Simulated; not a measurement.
# The stack of 2H-WSe2 under 2H-WSSe, shifted by two thirds of the diagonal under a gate, part 2 of 3

Wanted: Fermi level and gate voltage of the stack of 2H-WSe2 under 2H-WSSe, shifted by two thirds of the diagonal as it is charged.

Plane-wave DFT, LDA, built-in PAW.

So far. Step 2 (Relaxing the slab): The lattice constant a goes from 3.285 to 3.219 Å.

## (3) Gated layer, added electrons 0, start network

The slab is cut off from its images along the normal. A charged sheet stands for each gate, the layer takes the opposite charge, and a barrier ahead of the sheet keeps electrons from leaking to it. The uncharged case sets the zero; a dense mesh is needed because few carriers fill a small part of the zone.

The cell differs from the one that the last finished run ended in (c 51.845 → 50.064 Å).

The input, input.yaml:

```yaml
crystal:
  lattice:
    - [3.2187035471, 0.0, 0.0]
    - [-1.6093517735, 2.787479039, 0.0]
    - [0.0, 0.0, 50.0642577052]
  atoms:
    - { symbol: Se, position: [0.3333333333, 0.6666666667, 0.4034814641] }
    - { symbol: W, position: [0.0, 0.0, 0.4369517514] }
    - { symbol: Se, position: [0.3333333333, 0.6666666667, 0.4704902801] }
    - { symbol: Se, position: [0.0, 0.0, 0.532562198] }
    - { symbol: W, position: [0.6666666667, 0.3333333333, 0.5662641629] }
    - { symbol: S, position: [0.0, 0.0, 0.5965185359] }
  periodic: [true, true, false]
  symmetry: { detect: true }
kpoints:
  mp_grid: { grid: [36, 36, 1] }
  band_path:
    path: [[0, 0, 0], [0.5, 0, 0], [0.33333333, 0.33333333, 0], [0, 0, 0]]
    npoints: 16
hamiltonian:
  xc: lda
scf:
  occupations: { method: fermi_dirac, width: 0.05 }
  convergence: { dr2_threshold: 1.0e-10 }
output:
  forces: true
  eigenvalues: true
  dos: { projected: true, e_range: [-3, 3], de: 0.01 }
  write_potential: true
  write_density: true
  volumetric_format: npy
  elf: true
external_charges:
  - { charge: 0, barrier: 10, axis: 3, height: 33.364, sigma: 0.25 }
```

Command:

```
dft run input.yaml --threads 4 --pin off --max-ram 12288MiB --backend cpu --events-out ev --progress --plain --runs-dir out
```

Numbers of over 12 decimals in the logs are rounded to 6 here.

Log:

```text
[...]
Crystal: 6 atoms, lattice volume = 449.180 Å³
Basis set: ecut = 420 eV, 8879 PW (Γ)
Bands: 50, of which v1, the nominal top of the filled ones, is band 41 counted from 1 (40 counted from 0)
Symmetry: 6 space group operations
[...]
k-points: 127 of 1296 (time reversal used)
[...]
SCF iter   1: F=—  HF=-37282.958766 eV  |F-HF|=—  |Δ(HF+E_count)|=         —  Δρ=3.94e-3  dr2=1.37e-1  ethr=1.77e-3  ⟨swp⟩=18.4  Hψ=43389  notcnv=0  defer=5
[...]
SCF iter  15: F=-37282.952006 eV  HF=-37282.952006 eV  |F-HF|=5.31e-10  |Δ(HF+E_count)|=  4.37e-10  Δρ=5.36e-8  dr2=4.64e-11  ethr=1.00e-12  ⟨swp⟩=10.4  Hψ=36018  notcnv=0
SCF 1 converged in 15 iterations: F = -37282.952006 eV  dr2 = 4.64e-11
[...]
NSCF: frozen V_eff on 49 k-points
[...]
SCF converged after 15 iterations
Free energy (F): -37282.952006 eV
[...]
Internal energy: -37282.952006 eV  (E = F + TS)
E sigma→0 (E₀):  -37282.952006 eV
Entropy (-TS):   -0.000000 eV (-0.000 meV/atom)
Fermi energy:    -4.857682 eV
[...]
--- Forces (eV/Å), atoms and charges each counted from 1 ---
  atom   1  Se    -0.00000000    -0.00000000     0.00261411
  atom   2  W      0.00000000     0.00000000    -0.00014427
  atom   3  Se    -0.00000000    -0.00000000    -0.00178475
  atom   4  Se    -0.00000000    -0.00000000     0.00114684
  atom   5  W      0.00000000     0.00000000    -0.00325307
  atom   6  S     -0.00000000    -0.00000000    -0.00359753
  external charge   1     0.00000000     0.00000000     0.00417197
  max |Σ_I F_I| component, the external charges' with the atoms': 8.47e-4 eV/Å
--- Band table (eV; the first three rows and the last of 127) ---
  k-point 0: bands = [... 37 lower, -6.7639, -6.7639, -6.1262, -5.4729, -2.6563, -2.6563, -2.4857, -2.4857, ... 5 higher]
  k-point 1: bands = [... 37 lower, -6.7867, -6.7492, -6.1219, -5.4836, -2.6784, -2.6343, -2.5197, -2.4733, ... 5 higher]
  k-point 2: bands = [... 37 lower, -6.8531, -6.7102, -6.1128, -5.5172, -2.7378, -2.6123, -2.5765, -2.5723, ... 5 higher]
  k-point 126: bands = [... 37 lower, -8.1795, -7.9210, -5.6947, -5.6770, -3.9499, -3.8108, -3.0240, -2.6496, ... 5 higher]
```

The job ended after 2.5 min (4 threads of Arm Neoverse V2, shared host; peak memory 2.1 GiB; 10 min of CPU time).

Reading the cycles: dr2 is the Hartree energy of the density residual (eV), the measure of convergence; HF is the Harris–Foulkes estimate of the energy, which meets the free energy F at convergence.

This step gave:

```yaml
gap_along_the_path: 1.287 eV
smallest_direct_gap_along_the_path: 1.727 eV
gap_the_smaller_of_path_and_mesh: 1.287 eV
potential_beyond_the_upper_barrier_and_gate_less_the_barrier_from_the_fermi_level: 5.222 eV
```

Running mean over a fixed 2.6 Å (it still follows the layers) of the planar mean; beyond a gate it holds the 10 eV model barrier. The electron's electrostatic potential energy less the Fermi level by z:

```
z (Å)  electron's electrostatic potential energy less the Fermi level (eV)
    4                                                                 4.49
    6                                                                 4.49
    8                                                                 4.49
   10                                                                 4.49
   12                                                                 4.49
   14                                                                 4.49
   16                                                                 4.49
   18                                                                 3.96
   20                                                                -3.74
   22                                                                -10.7
   24                                                                -2.61
   26                                                                -1.76
   28                                                                -10.8
   30                                                                -4.83
   32                                                                 5.06
   34                                                                 12.6
   36                                                                 15.2
   38                                                                 15.2
   40                                                                 15.2
   42                                                                 15.2
   44                                                                 15.2
   46                                                                 15.2
```

The density of states has structure finer than the step of the table below, so its rows give means over 0.1 eV, whole bins alone (the curve runs from -3 to 2.67 eV). Peaks (eV: height): -2.80: 10.6, -1.80: 5.17, -1.51: 8.89, -1.26: 7.51, 1.80: 12.4, 2.08: 10.4, 2.25: 12.4.

Density of states against energy, zero at the Fermi level of the run, which the smearing sets inside the gap; means over each step:

```
energy (eV)  density of states (states/eV a cell)
       -2.9                                  5.25
       -2.8                                  7.74
       -2.7                                  7.09
       -2.6                                  6.69
       -2.5                                  6.15
       -2.4                                  5.23
       -2.3                                  4.95
       -2.2                                  5.14
       -2.1                                  3.78
       -2.0                                  2.16
       -1.9                                  2.95
       -1.8                                  4.36
       -1.7                                  3.94
       -1.6                                  6.02
       -1.5                                  7.34
       -1.4                                  5.62
       -1.3                                  5.13
       -1.2                                  2.97
       -1.1                                  2.00
       -1.0                                  1.53
       -0.9                                  1.24
       -0.8                                 0.524
       -0.7                                 0.455
       -0.6                                 0.160
       -0.5                                     0
       -0.4                                     0
       -0.3                                     0
       -0.2                                     0
       -0.1                                     0
        0.0                                     0
        0.1                                     0
        0.2                                     0
        0.3                                     0
        0.4                                     0
        0.5                                     0
        0.6                                     0
        0.7                                  1.07
        0.8                                  1.55
        0.9                                  2.12
        1.0                                  2.62
        1.1                                  2.43
        1.2                                  3.06
        1.3                                  3.67
        1.4                                  3.71
        1.5                                  4.30
        1.6                                  5.22
        1.7                                  7.18
        1.8                                  10.7
        1.9                                  7.48
        2.0                                  8.70
        2.1                                  9.56
        2.2                                  9.48
        2.3                                  9.21
        2.4                                  4.89
        2.5                                  3.98
        2.6                                  4.30
```

Projected DOS per atom over height of the atomic layer and energy from the Fermi level. Layers: Se W Se Se W S from below.

Ten even steps from '_' (0.00 states/eV) to '@' (3.13 states/eV), each cell a mean:
```
..::....==..
..##::..%%::
::%%::..%%::
::@@::::%%..
..==__..==__
__--__..--__
__::____..__
__..________
____________
____________
____________
____________
____________
________..__
__..____::__
..==....==..
::++::..++::
::::........
..::..::....
::::::--::::
------==----
------==::--
```
Columns: height of the atomic layer (Å) from 20.2 to 29.9 (not evenly spaced); rows upwards: energy from the Fermi level (eV) from -2.98 to 2.67.

Electronic bands along the path, in eV, zero at the Fermi level of the run, which the smearing sets inside the gap:

```
  point  band 38  band 39  band 40  band 41  band 42  band 43  band 44  band 45
      Γ    -1.91    -1.91    -1.27    -0.62     2.20     2.20     2.37     2.37
halfway    -2.25    -2.22    -1.86    -1.61     0.96     1.57     1.70     1.84
      M    -1.87    -1.83    -1.69    -1.53     1.87     1.90     1.98     2.31
halfway    -3.14    -2.84    -1.22    -1.16     1.55     1.61     2.36     2.43
      K    -3.32    -3.06    -0.84    -0.82     0.91     1.05     1.83     2.21
halfway    -2.26    -2.03    -1.63    -1.50     0.69     1.22     1.73     1.81
      Γ    -1.91    -1.91    -1.27    -0.62     2.20     2.20     2.37     2.37
```

ELF in the ca plane at fractional y = 1.000, with atoms of W and Se and S within 0.2 Å of it. It is the smooth field of the valence electrons, not physical close to the nuclei.

Ten even steps from '0' (0.00) to '9' (0.93), each cell a mean:
```
47456322100289744663257527998631000000000000
24663355420158877762247888986410000000000000
42223577652014666532223666542100000000000000
54334677774000122212321221100000000000000000
53234677774002344322322343210000000000000000
33432466541037777742235788764200000000000000
36665233210179866763247768998520000000000000
46237322100289722663257305999731000000000000
```
Columns run along c (16.0 Å, from fractional 0.42 to 0.74 of the cell), rows up along a (3.2 Å). Atoms in or near the plane, at fractional coordinates: W at (0.44, 0.00), Se at (0.53, 0.00), S at (0.60, 0.00).

Electrostatic potential energy in the ca plane at fractional y = 1.000, with atoms of W and Se and S within 0.2 Å of it. With pseudopotentials it is smooth inside the atoms' cores, unlike the true potential.

Ten even steps from '0' (-46 eV) to '9' (10 eV), each cell a mean:
```
20000477777774455357764010378888889999999999
52013677777776433466666323678888889999999999
66556666677777666665556667778888889999999999
77777654577777777764346777788888889999999999
66666655677777777765456777788888889999999999
64335666777777544666666556778888889999999999
40001577777775344366765101578888889999999999
20000477777774465357763020367888889999999999
```
Columns run along c (16.0 Å, from fractional 0.42 to 0.74 of the cell; values clipped at the 3rd and 97th percentile), rows up along a (3.2 Å). Atoms in or near the plane, at fractional coordinates: W at (0.44, 0.00), Se at (0.53, 0.00), S at (0.60, 0.00).

Valence density in the ca plane at fractional y = 1.000, with atoms of W and Se and S within 0.2 Å of it. It is the smooth field of the valence electrons, not physical close to the nuclei.

Ten steps, logarithmic in the rise over the least value, from '0' (0 e/Å³) to '9' (28 e/Å³), each cell a mean:
```
00000000000000000000113566521100001258852111
00000000000000000001112454321110000124432111
00000000000000000011221122112211000011211122
00000000000000000012221111112221000000111222
00000000000000000012221111112211000001111222
00000000000000000011112233211110000112222111
00000000000000000000112555421100001246642111
00000000000000000000113666531000001269963111
```
Columns run along c (16.0 Å, from fractional 0.26 to 0.58 of the cell), rows up along a (3.2 Å). Atoms in or near the plane, at fractional coordinates: W at (0.44, 0.00), Se at (0.53, 0.00).

The gap, the smaller of path and mesh, is 1.287 eV.

## (4) Gated layer, added electrons 0.5×10¹³ per cm², start atoms

input.yaml, the sections that differ from step 3:

```yaml
total_charge: -0.004486
kpoints:
  mp_grid: { grid: [36, 36, 1] }
output:
  forces: true
  eigenvalues: true
  write_potential: true
  write_density: true
  volumetric_format: npy
external_charges:
  - { charge: 0, barrier: 10, axis: 3, height: 33.364, sigma: 0.25 }
  - { charge: 0.004486, axis: 3, height: 34.864, sigma: 0.5 }
# crystal, hamiltonian, scf: as in step 3
```

Log:

```text
[...]
Crystal: 6 atoms, lattice volume = 449.180 Å³
Basis set: ecut = 420 eV, 8879 PW (Γ)
Bands: 50, of which v1, the nominal top of the filled ones, is band 41 counted from 1 (40 counted from 0)
Symmetry: 6 space group operations
[...]
k-points: 127 of 1296 (time reversal used)
[...]
SCF iter   1: F=—  HF=-37283.731362 eV  |F-HF|=—  |Δ(HF+E_count)|=         —  Δρ=1.82e-2  dr2=2.63e0  ethr=3.10e-3  ⟨swp⟩=19.9  Hψ=44364  notcnv=0  defer=2
[...]
SCF iter  18: F=-37282.972440 eV  HF=-37282.972440 eV  |F-HF|=5.82e-11  |Δ(HF+E_count)|=  5.09e-11  Δρ=3.66e-8  dr2=1.88e-11  ethr=1.00e-12  ⟨swp⟩=28.2  Hψ=53297  notcnv=0
SCF 1 converged in 18 iterations: F = -37282.972440 eV  dr2 = 1.88e-11
[...]
SCF converged after 18 iterations
Free energy (F): -37282.972440 eV
[...]
Internal energy: -37282.971355 eV  (E = F + TS)
E sigma→0 (E₀):  -37282.971898 eV
Entropy (-TS):   -0.001084 eV (-0.181 meV/atom)
Fermi energy:    -4.136686 eV
[...]
--- Forces (eV/Å), atoms and charges each counted from 1 ---
  atom   1  Se     0.00000000    -0.00000000    -0.00129490
  atom   2  W      0.00000000     0.00000000     0.00230618
  atom   3  Se    -0.00000000    -0.00000000     0.00036710
  atom   4  Se     0.00000000    -0.00000000    -0.00585485
  atom   5  W      0.00000000     0.00000000     0.00524571
  atom   6  S     -0.00000000    -0.00000000    -0.00582809
  external charge   1     0.00000000     0.00000000     0.00441671
  external charge   2     0.00000000     0.00000000    -0.00020283
  max |Σ_I F_I| component, the external charges' with the atoms': 8.45e-4 eV/Å
--- Band table (eV; the first three rows and the last of 127) ---
  k-point 0: bands = [... 37 lower, -6.5585, -6.5585, -5.9436, -5.3091, -2.5017, -2.5017, -2.2919, -2.2919, ... 5 higher]
  k-point 1: bands = [... 37 lower, -6.5814, -6.5446, -5.9397, -5.3198, -2.5236, -2.4797, -2.3259, -2.2891, ... 5 higher]
  k-point 2: bands = [... 37 lower, -6.6478, -6.5086, -5.9315, -5.3536, -2.5820, -2.4216, -2.4210, -2.3934, ... 5 higher]
  k-point 126: bands = [... 37 lower, -7.9765, -7.7667, -5.5211, -5.4892, -3.7946, -3.6049, -2.8211, -2.4867, ... 5 higher]
```

It took 2.4 min on 4 threads; peak memory 2.1 GiB; 9.6 min of CPU time.

Numbers from this step:

* energy at zero smearing: -37282.9719 eV
* potential beyond the upper barrier and gate, less the barrier, from the Fermi level: 4.293 eV

Against the uncharged case this takes +0.93 V.

## (5) Gated layer, added electrons -0.5×10¹³ per cm², start atoms

Edit input.yaml of step 4 so:

```diff
@@ -14,3 +14,3 @@
   symmetry: { detect: true }
-total_charge: -0.004486
+total_charge: 0.004486
 kpoints:
@@ -30,2 +30,2 @@
   - { charge: 0, barrier: 10, axis: 3, height: 33.364, sigma: 0.25 }
-  - { charge: 0.004486, axis: 3, height: 34.864, sigma: 0.5 }
+  - { charge: -0.004486, axis: 3, height: 34.864, sigma: 0.5 }
```

Log:

```text
[...]
Crystal: 6 atoms, lattice volume = 449.180 Å³
Basis set: ecut = 420 eV, 8879 PW (Γ)
Bands: 50, of which v1, the nominal top of the filled ones, is band 41 counted from 1 (40 counted from 0)
Symmetry: 6 space group operations
[...]
k-points: 127 of 1296 (time reversal used)
[...]
--- Band table (eV; the first three rows and the last of 127) ---
  k-point 0: bands = [... 37 lower, -6.9525, -6.9525, -6.3051, -5.6459, -2.8275, -2.8275, -2.6715, -2.6715, ... 5 higher]
  k-point 1: bands = [... 37 lower, -6.9754, -6.9376, -6.3006, -5.6566, -2.8498, -2.8056, -2.7057, -2.6568, ... 5 higher]
  k-point 2: bands = [... 37 lower, -7.0417, -6.8972, -6.2913, -5.6902, -2.9098, -2.7990, -2.7525, -2.7481, ... 5 higher]
  k-point 126: bands = [... 37 lower, -8.3674, -8.0899, -5.8831, -5.8492, -4.1232, -3.9996, -3.2118, -2.8228, ... 5 higher]
[key lines of the parts left out:]
SCF converged after 16 iterations
Free energy (F): -37282.925663 eV
Fermi energy:    -5.565013 eV
```

Elapsed: 2.3 min, on 4 threads; peak memory 2.1 GiB.

Against the uncharged case this takes -0.90 V.

## (6) Gated layer, added electrons 2×10¹³ per cm², start atoms

Edit input.yaml of step 5 so:

```diff
@@ -14,3 +14,3 @@
   symmetry: { detect: true }
-total_charge: 0.004486
+total_charge: -0.017944
 kpoints:
@@ -30,2 +30,2 @@
   - { charge: 0, barrier: 10, axis: 3, height: 33.364, sigma: 0.25 }
-  - { charge: -0.004486, axis: 3, height: 34.864, sigma: 0.5 }
+  - { charge: 0.017944, axis: 3, height: 34.864, sigma: 0.5 }
```

Log:

```text
[...]
Crystal: 6 atoms, lattice volume = 449.180 Å³
Basis set: ecut = 420 eV, 8879 PW (Γ)
Bands: 50, of which v1, the nominal top of the filled ones, is band 41 counted from 1 (40 counted from 0)
Symmetry: 6 space group operations
[...]
k-points: 127 of 1296 (time reversal used)
[...]
--- Band table (eV; the first three rows and the last of 127) ---
  k-point 0: bands = [... 37 lower, -5.9575, -5.9575, -5.4070, -4.8050, -2.0308, -2.0308, -1.7668, -1.7668, ... 5 higher]
  k-point 1: bands = [... 37 lower, -5.9804, -5.9453, -5.4039, -4.8155, -2.0526, -2.0092, -1.8088, -1.7793, ... 5 higher]
  k-point 2: bands = [... 37 lower, -6.0468, -5.9154, -5.3976, -4.8492, -2.1100, -1.9529, -1.9299, -1.8135, ... 5 higher]
  k-point 126: bands = [... 37 lower, -7.3810, -7.2934, -5.0426, -4.8879, -3.3174, -3.0025, -2.2261, -1.9963, ... 5 higher]
[key lines of the parts left out:]
SCF converged after 15 iterations
Free energy (F): -37283.022587 eV
Fermi energy:    -3.507944 eV
```

Elapsed: 2.2 min, on 4 threads; peak memory 2.1 GiB.

Against the uncharged case this takes +2.17 V.

## (7) Gated layer, added electrons -2×10¹³ per cm², start atoms

Edit input.yaml of step 6 so:

```diff
@@ -14,3 +14,3 @@
   symmetry: { detect: true }
-total_charge: -0.017944
+total_charge: 0.017944
 kpoints:
@@ -30,2 +30,2 @@
   - { charge: 0, barrier: 10, axis: 3, height: 33.364, sigma: 0.25 }
-  - { charge: 0.017944, axis: 3, height: 34.864, sigma: 0.5 }
+  - { charge: -0.017944, axis: 3, height: 34.864, sigma: 0.5 }
```

Log:

```text
[...]
Crystal: 6 atoms, lattice volume = 449.180 Å³
Basis set: ecut = 420 eV, 8879 PW (Γ)
Bands: 50, of which v1, the nominal top of the filled ones, is band 41 counted from 1 (40 counted from 0)
Symmetry: 6 space group operations
[...]
k-points: 127 of 1296 (time reversal used)
[...]
--- Band table (eV; the first three rows and the last of 127) ---
  k-point 0: bands = [... 37 lower, -7.5153, -7.5153, -6.8429, -6.1678, -3.3486, -3.3486, -3.2278, -3.2278, ... 5 higher]
  k-point 1: bands = [... 37 lower, -7.5381, -7.4995, -6.8381, -6.1785, -3.3715, -3.3270, -3.2623, -3.2092, ... 5 higher]
  k-point 2: bands = [... 37 lower, -7.6044, -7.4554, -6.8280, -6.2122, -3.4343, -3.3574, -3.3021, -3.2724, ... 5 higher]
  k-point 126: bands = [... 37 lower, -8.9285, -8.6017, -6.4455, -6.3721, -4.6493, -4.5628, -3.7727, -3.3474, ... 5 higher]
[key lines of the parts left out:]
SCF converged after 16 iterations
Free energy (F): -37282.836213 eV
Fermi energy:    -6.171217 eV
```

Elapsed: 2.3 min, on 4 threads; peak memory 2.1 GiB.

Against the uncharged case this takes -2.06 V.

(Part 2 of 3 ends here.)

[Logs are printed without paths, hosts, clocks, repeated set-up lines and the standing remarks that a program may print on its own settings, such as how far it seeks lower states.]

[Hosts, paths, dates, database ids (printed as entryN), source tags and the programs' standing remarks are cut or masked in the printed files.]

[Maps of the electrostatic potential energy from the program leave out the sawtooth potential of an applied field or a dipole correction, so their vacuum need not be flat; planar profiles and work functions include it.]

[The density of states shown here was stored with 400 of the rows of the run's finer table, so its peaks can read low, often by over a quarter, or be missed, and its means over a window can be off by a tenth or more.]
